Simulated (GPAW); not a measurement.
Records of electronic-structure calculations.

```
Screening of a field by 2H-CrOSe monolayer
1.0
     2.92140    0.00000    0.00000
    -1.46070    2.53001    0.00000
     0.00000    0.00000   18.73150
Se Cr O
1 1 1
Direct
  0.33333 0.66667 0.42709
  0.00000 0.00000 0.51943
  0.33333 0.66667 0.57291
# method: GPAW, PAW setups; slab in vacuum (and 2 further levels or steps)
# program: GPAW 26.7.0
# settings of one run: mode pw, cutoff 500 eV, PBE, k mesh (12, 12), fermi-dirac smearing, smearing width 0.05 eV, nbands 160, dipole on, probe 5.8 Å, vac 8 Å
# cost: 10 runs, 20 min in all on 1 thread of Intel Xeon Platinum 8259CL at 2.50GHz (Skylake/Cascade Lake), shared host (the runs of this entry)
# notes: This run has no spin polarisation, although Cr can carry a moment. The relaxation of atoms and cell ran in a fully periodic cell without the dipole layer, so the atoms of this polar layer felt a small spurious field. The runs had no spin polarisation, so a magnetic state, which thin layers of d-metal atoms can have, wasn’t tested. The layer’s cell and atoms come from the relaxation; spin-orbit coupling and temperature are left out.
# work function, upper and lower face: 6.661 and 3.940 eV
# dipole along the normal: -0.111 e Å
# induced dipole per field: 0.185 e Å per V/Å
# out-of-plane polarisability per area, α/(ε0 A): 4.52 Å
```

[Logs are printed without paths, hosts, clocks, repeated set-up lines and the standing remarks that a program may print on its own settings, such as how far it seeks lower states.]

[Hosts, paths, dates, database ids (printed as entryN), source tags and the programs' standing remarks are cut or masked in the printed files.]
